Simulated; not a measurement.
# Hf2Zr in the C11b ordering: electron–phonon coupling and resistivity, part 2 of 5

Each step names its level of theory.

So far. Step 2 (Relaxation): The largest force is now 0.0025 eV/Å and the largest stress component 0.027 GPa.

The structure was built from a prototype and need not be the compound's stable phase.

### Step 3. Tight relaxation

Level of this step: DFT PBEsol, scalar-relativistic, plane waves, PAW.

Phonons are second derivatives about the minimum, so the remaining forces must be small: the thresholds are tightened.

File input.yaml:

```yaml
crystal:
  lattice:
    - [3.1331690847, 0.0, -1.4635e-06]
    - [0.0, 3.1331690847, -1.4635e-06]
    - [1.566587655, 1.566587655, 6.6637951772]
  atoms:
    - { symbol: Zr, position: [0.0, 0.0, 0.0] }
    - { symbol: Hf, position: [0.6693159941, 0.6693159941, 0.6613680119] }
    - { symbol: Hf, position: [0.3306840059, 0.3306840059, 0.3386319881] }
kpoints:
  mp_grid: { grid: [10, 10, 10] }
hamiltonian:
  xc: pbesol
scf:
  occupations: { method: methfessel_paxton, width: 0.2 }
output:
  forces: true
  stress: true
  eigenvalues: true
relax:
  adjacent_minimum: "off"
  f_tol: 0.001
  max_steps: 60
  cell: { stress_tol: 0.01 }
```

The run is started by

```
$ dft run input.yaml --threads 4 --pin off --max-ram 8192MiB --backend cpu --events-out ev --progress --plain --runs-dir out
```

Numbers of over 12 decimals in the logs are rounded to 6 here.

The program printed:

```text
[the first part of the log is left out]
  E_paw        = -16515.612048  (= ΣΔE_a)
  E_vpaw       = 2754.464807  (= ΣTr[D̂ρ^β])
  E_aug_tail   = 0.000022  (compensation charges beyond the density's cutoff)
  E_ewald      = -10363.184382
  E_core_change = 2.667904  (= ΣΔE_core)
  E_smearing   = 0.005187  (= −TS)
  E_closure    = -0.000000  (closes the sum)
  Σ components = -35324.528441   (vs F -35324.528441, Δ=0.00e0)
--- Forces (eV/Å), atoms counted from 1 ---
  atom   1  Zr     0.00000000    -0.00000000     0.00000000
[...]
P = ⅓ Tr σ = 0.0013 GPa (0.013 kbar)
--- Band table (eV; the first three rows and the last of 102) ---
[...]
--- Relaxed structure (3 steps of the walk, 3 accepted, 1 SCFs on fresh bases) ---
[...]
cell:  # Å, volume = 65.3706 Å³
    - [3.135180, -3.4201903297331694e-13, -1.4644387621556674e-6]
    - [-3.420190329734469e-13, 3.135180, -1.4644387621559457e-6]
    - [1.567593, 1.567593, 6.650542]
  atoms:
    - { symbol: Zr, position: [0, 0, 0] }
    - { symbol: Hf, position: [0.669235, 0.669235, 0.661530] }
    - { symbol: Hf, position: [0.330765, 0.330765, 0.338470] }
```

The job ended after 9.1 s (4 threads of Intel Xeon Platinum 8375C at 2.90GHz (Ice Lake), shared host; peak memory 0.62 GiB).

Relaxation path:

```
step  energy less that of the first step (eV)  largest force component (eV/Å)  pressure (GPa)  volume (Å³)
   1                                   0.0000                          0.0041           -0.07        65.42
   2                                  -0.0001                          0.0011            0.10        65.31
   3                                  -0.0001                          0.0003            0.00        65.37
   4                                  -0.0001                          0.0003            0.00        65.37
```

The log counts 1 steps on a newly chosen plane-wave basis, not all of them marked here; energy and pressure can jump at such steps.

```
conventional cell, symmetrised  before   after  change
                         a (Å)   3.133   3.135  +0.1 %
                         b (Å)   3.133   3.135  +0.1 %
                         c (Å)  13.328  13.301  -0.2 %
              volume (Å³/atom)   21.81   21.79  -0.1 %
```

Final coordinates:

```xyz
3
Lattice="3.1352 0.0000 0.0000 0.0000 3.1352 0.0000 1.5676 1.5676 6.6505" Properties=species:S:1:pos:R:3 pbc="T T T"
Zr    0.0000    0.0000    0.0000
Hf    3.1352    3.1352    4.3995
Hf    1.5676    1.5676    2.2510
```

Numbers from this step:

- pressure: 0.001320 GPa
- volume per atom: 21.79 Å³

The largest force is now 2.9e-4 eV/Å and the largest stress component 0.0023 GPa, small enough for phonons.

### Step 4. Phonons by linear response: q 2×2×2, k 6×6×6

Couplings are defined for a stable lattice alone, so phonons come first.

File input.yaml:

```yaml
crystal:
  lattice:
    - [3.135180083, 0.0, -1.4644e-06]
    - [0.0, 3.135180083, -1.4644e-06]
    - [1.5675931479, 1.5675931479, 6.6505424141]
  atoms:
    - { symbol: Zr, position: [0.0, 0.0, 0.0] }
    - { symbol: Hf, position: [0.6692350019, 0.6692350019, 0.6615299962] }
    - { symbol: Hf, position: [0.3307649981, 0.3307649981, 0.3384700038] }
kpoints:
  mp_grid: { grid: [6, 6, 6] }
hamiltonian:
  xc: pbesol
scf:
  occupations: { method: methfessel_paxton, width: 0.2 }
output:
  eigenvalues: true
phonons:
  method: dfpt
  qmesh: [2, 2, 2]
  temperatures: { t_max: 1000, t_step: 50 }
  qpath:
    path:
      - [[0.0, 0.0, 0.0], [0.5, 0.5, 0.5], [0.5, 0.5, 0.75], [0.5, 0.0, 0.5], [0.0, 0.0, 0.0], [0.0, 0.0, 0.5], [0.47222074, 0.0, 0.73611037]]
      - [[0.52777926, 0.0, 0.26388963], [0.0, 0.0, 0.0]]
      - [[0.5, 0.5, 0.5], [0.52777926, 0.47222074, 0.5]]
      - [[0.47222074, 0.47222074, 0.97222074], [0.0, 0.0, 0.5]]
    npoints: 10
```

The program printed:

```text
Warning: phonons: the dynamical matrix that this run interpolates holds no multipole term above the dipole-dipole one, and a site of this crystal is no centre of inversion, so its interpolated transverse optical and acoustic branches and sound speeds can stay off near Gamma, and the density of states and the thermodynamics with them. What a run solves at a wave vector of phonons.qpoints, Gamma apart, where the deck admits one, is free of this, and under fd what a larger phonons.supercell samples
Warning: crystal.symmetry: narrowed to the stabiliser of the run's FFT grids — unitary ops 16 → 4. A phonons.method: dfpt run fills in the rows of the dynamical matrix that it does not solve by its symmetry operations, which is exact only for operations that map its FFT grids onto themselves: filled in by any other, the frequencies could depend on the order in which like atoms are typed, or, by more than the grids' own error, on where the crystal sits among the grids' points. Excluded: 12 operations. The run can therefore solve more perturbations, solve them on more k-points, or both, and cost more. [rest of the remark cut]
[...]
Crystal: 3 atoms, lattice volume = 65.371 Å³
Basis set: ecut = 420 eV, 1275 PW (Γ), exchange–correlation on 48×48×96 points (8 copies of the dense FFT grid, shifted against one another)
Bands: 39, of which v1, the nominal top of the filled ones, is band 32 counted from 1 (31 counted from 0)
Symmetry: 16 space group operations
k-points: 68 of 216 (irreducible under 4 space group operations)
[...]
SCF iter   1: F=—  HF=-35324.517882 eV  |F-HF|=—  |Δ(HF+E_count)|=         —  Δρ=3.73e-3  dr2=5.36e-3  ethr=1.77e-3  ⟨swp⟩=3.7  Hψ=7923  notcnv=0
[...]
SCF iter  10: F=-35324.518201 eV  HF=-35324.518201 eV  |F-HF|=1.46e-11  |Δ(HF+E_count)|=  7.28e-12  S|Δr|=    0.00e0  Δρ=5.04e-8  dr2=1.39e-12  ethr=1.00e-12  ⟨swp⟩=7.1  Hψ=12588  notcnv=0
SCF 1 converged in 10 iterations: F = -35324.518201 eV  dr2 = 1.39e-12
[...]
Symmetry: 4 space group operations
k-points: 68 of 216
[...]
SCF iter   1: F=—  HF=-35324.518201 eV  |F-HF|=—  |Δ(HF+E_count)|=         —  Δρ=1.05e-7  dr2=1.15e-11  ethr=3.01e-9  ⟨swp⟩=4.0  Hψ=16569  notcnv=0
eigensolver tolerance schedule: the retry pair's looser diagonalisation over-reported the residual by 166884.48 of it (diagonalisation noise at 0.19 of the residual, at the tolerance the schedule requests for it); recorded, not acted on — ethr = c·dr2/N_el stays at c = 1.0e-1
[...]
SCF iter   2: F=-35324.518201 eV  HF=-35324.518201 eV  |F-HF|=1.46e-11  |Δ(HF+E_count)|=   2.28e-9  S|Δr|=    0.00e0  Δρ=4.84e-8  dr2=2.72e-12  ethr=1.00e-12  ⟨swp⟩=3.9  Hψ=12249  notcnv=0
SCF 2 converged in 2 iterations: F = -35324.518201 eV  dr2 = 2.72e-12
phonons: the bands overlap, so this run is a metal and interpolates without the dipole-dipole term. If the crystal is really an insulator or semiconductor, its LO-TO splitting is missing
NSCF: frozen V_eff on 30 k-points
[...]
DFPT response loops at q = (0, 0, 0) (fractional): preconditioner auto → Kerker (q_TF=auto, 2.719 Å⁻¹) (partly filled bands, converged f_vac=0.000); β = 1.00, the filter's whole step (`scf.mixing.beta` (0.50) is not read by the response loops under this deck's `scf.mixing.preconditioner`; to damp them name `kerker` or `kerker_dos`, under which they read `scf.mixing.beta`, and type it under 1.00, their step now; both keys bind the ground state too); Broyden in place of MSR1
[...]
SCF converged after 10 iterations
Stability not checked: this state was not tested for a lower state beside it, because cold or Methfessel-Paxton smearing, or corrected tetrahedra, fill the levels in a way that the test cannot read (fill_not_monotonic; see scf.lower_state_search)
Free energy (F): -35324.518201 eV
[...]
Internal energy: -35324.511711 eV  (E = F + TS)
E sigma→0 (E₀):  -35324.516579 eV
Entropy (-TS):   -0.006490 eV (-2.163 meV/atom)
Fermi energy:    18.359890 eV
Step filling:    the computed levels leave a gap of 0.0000 eV = 0.0 smearing widths at the electron count; against every level under it full and every level over it empty, smearing changes F+E_penalty+E_count by -6.783 meV and its σ→0 estimate by -5.161 meV
[...]
--- Band table (eV; the first three rows and the last of 68) ---
  k-point 0: bands = [... 28 lower, 15.2506, 16.6807, 16.7795, 19.4337, 19.6283, 19.6283, 19.6507, 19.7097, ... 3 higher]
  k-point 1: bands = [... 28 lower, 15.2332, 16.3704, 17.2099, 19.4798, 19.5225, 19.7154, 19.7154, 20.1840, ... 3 higher]
  k-point 2: bands = [... 28 lower, 15.1517, 16.1520, 17.7733, 19.0374, 19.9743, 19.9743, 20.0245, 20.9063, ... 3 higher]
  k-point 67: bands = [... 28 lower, 16.0683, 16.0846, 16.9207, 17.0028, 19.0660, 19.4633, 21.2896, 21.7635, ... 3 higher]
--- Phonons (Γ-DFPT): 4 representative perturbations + reference (Σ response iterations 14) ---
  ASR residual: 7.056e-5 → 0.000e0 eV/Å²; symmetrization residual: 5.519e-6 eV/Å²
  The last average, over the group as it would stand without the narrowing to the FFT grids, took up to 3.867e-5 eV/Å² of the zone centre's force constants
  ASR residual per site (eV/Å²): 7.06e-5 5.29e-5 5.29e-5
  Γ frequencies (cm⁻¹): 0.00 0.00 0.00 89.58 89.58 96.94 96.94 120.05 144.53
--- Phonons (arbitrary-q DFPT): 6 irreducible q on the 2×2×2 mesh ---
  q = [0.0000, 0.0000, 0.0000] (star 1, of the zone-centre solve; hermiticity 1.80e-6, symmetrization 7.58e-12, taken by the last average 6.31e-6): -0.00 -0.00 0.00 89.58 89.58 96.94 96.94 120.05 144.53
  q = [0.0000, 0.0000, -0.5000] (star 1, 4 solved perturbations in 360 linear systems a pass and spin channel, the states on 112 of 216 k-point pairs; hermiticity 3.18e-6, symmetrization 3.60e-6, taken by the last average 7.66e-6): 42.23 42.23 63.30 63.30 66.85 92.28 92.28 94.69 147.76
  q = [0.0000, -0.5000, 0.0000] (star 2, 6 solved perturbations on 112 of 216 k-point pairs; hermiticity 3.07e-6, symmetrization 3.26e-13, taken by the last average 9.44e-6): 47.82 50.43 54.21 72.45 79.82 97.41 106.32 112.40 123.89
[...]
sum rule: each row above includes the acoustic sum rule's correction from the zone centre's row sums; it moved no ω² by more than (0.45 cm⁻¹)²
  mesh force constants: q→R imaginary residual 1.10e-17; ASR residual 5.285e-5 → 0.000e0 eV/Å²; symmetrization residual 3.046e-15 eV/Å²
  interpolated dispersion: 94 rows × 9 modes
  density of states and harmonic sums: on the 20×20×10 q-mesh, interpolated from the force constants of a 2×2×2 supercell (no non-analytic term)
  largest difference from the sums on the solved wave vectors: F 8.04e-2 eV, S 1.13e-4 and C_V 3.23e-5 eV/K
  zero-point energy: 0.050347 eV/cell   skipped modes (ω ≤ 0): 3   left out of the sums: 8.33e-5 of the cell's modes: C_V's classical limit lies that fraction below 3 k_B per atom; for a crystal, a wire or a layer, F and S can be off by more, and a phonons.interpolated_qmesh denser along its periods is the remedy for the sampling
```

Run time: 2.5 min. Hardware: 4 threads; peak memory 1.2 GiB.

Reading the cycles: dr2 is the Hartree energy of the density residual (eV), the measure of convergence; HF is the Harris–Foulkes estimate of the energy, which meets the free energy F at convergence.

This step gave:

| Quantity | Value |
| --- | --- |
| zero point energy | 0.05035 eV/cell |
| share of imaginary modes in the plain interpolation between solved wavevectors | 0 |
| highest frequency, solved or plainly interpolated | 154.3 cm⁻¹ |
| Debye temperature (second moment) | 175 K |

Solved on the 2×2×2 mesh alone; all other wavevectors are interpolated. Phonon branches along the path, in cm⁻¹:

```
     point  branch 1  branch 2  branch 3  branch 4  branch 5  branch 6  branch 7  branch 8  branch 9
         Γ         0         0         0        90        90        97        97       120       144
   halfway        51        69        80        88        96        98       108       121       121
         X        83        93        99       102       105       115       117       137       154
   halfway        86        94        99        99       105       115       117       140       152
         P        93        93        94        99       105       116       116       146       146
   halfway        76        77        78        90       102       105       112       120       133
         N        48        50        54        72        80        97       106       112       124
   halfway        23        55        68        77        85        87        96       116       132
         Γ         0         0         0        90        90        97        97       120       144
   halfway        23        23        41        80        80        95        95       110       146
         M        42        42        63        63        67        92        92        95       148
   halfway        42        46        56        61        83        90        92       106       140
         S        52        53        54        66        71       102       103       120       120
jump to S0        52        53        54        66        71       102       103       120       120
   halfway        22        60        70        78        87        88        92       120       128
         Γ         0         0         0        90        90        97        97       120       144
 jump to X        83        93        99       102       105       115       117       137       154
   halfway        83        94        99       102       105       115       117       137       154
         R        83        94        98       101       105       115       117       137       154
 jump to G        83        94        98       101       105       115       117       137       154
   halfway        56        65        66        82        84        94       103       117       132
         M        42        42        63        63        67        92        92        95       148
```

The phonon branches as a text plot (rows in cm⁻¹; labels by their first letter):

```
    151 |         ***                                  **
    145 |**      *   **           *********          **  *    ***
    138 |  *    * *** ***        *         *        *  *  *  *
    132 |   *    *       *     **           **     *    *   *
    125 |    * **       * *****                  **      * *
    119 |*******  ****          *****        ***********  * *
    113 |      ****** **********     *      *          *** *
    106 |     ****************             *  *        **** **
    100 |******* *****   *******   ** *  ** *****    **** **  **
     93 | *************** *     ***  ********    ****  *** ******
     87 |******* *  * **** *   ******    **      ** ***  **
     80 |     * * **    * **** ***   *   * *      **   *********
     74 |    * * *       *  ****      *     ******        ** *  *
     68 |     * *        **    **      **     *****        ** **
     61 |    * *          ** *** *      ****** ** **            *
     55 |   *              ** * *     *  ***  *             ** **
     48 |   * *             **   *       *** * *   **        ***
     42 |  * *                *        ******   *               *
     35 |  *                         **             *
     29 |   *                  *  *              *
     23 | **                    * *               *
     16 | *                      * * *             * *
     10 | *                       ***               *
      3 |*                         **                **
         Γ         X P      N       Γ  M     S|S     ΓR|G       M
```

Lowest modes at the softest wavevector of the mesh. The modes at q = (0.000, 0.000, 0.500) (shares of kinetic energy by element, %):

```
mode  frequency (cm⁻¹)  Zr %  Hf %
   1              42.2     0   100
   2              42.2     0   100
   3              63.3    57    43
   4              63.3    57    43
   5              66.8     0   100
   6              92.3    43    57
```

Displacements in mode 1 (42.2 cm⁻¹), the largest set to 1, in the home cell (x, y, z of the real part, then of the imaginary part):
```
Zr1  0.00  0.00  0.00  0.00  0.00  0.00
Hf2  0.01  1.00  0.00 -0.08  0.00  0.00
Hf3  0.01  1.00  0.00 -0.08  0.00  0.00
```

Displacements in mode 5 (66.8 cm⁻¹), the largest set to 1, in the home cell:
```
Zr1 0.00 0.00 0.00
Hf2 0.00 0.00 1.00
Hf3 0.00 0.00 1.00
```

Among the solved wavevectors the lowest mode, translations apart, is 42.2 cm⁻¹, so these are real on this k mesh.

[end of part 2 of 5]

[Logs are printed without paths, hosts, clocks, repeated set-up lines and the standing remarks that a program may print on its own settings, such as how far it seeks lower states.]

[Hosts, paths, dates, database ids (printed as entryN), source tags and the programs' standing remarks are cut or masked in the printed files.]
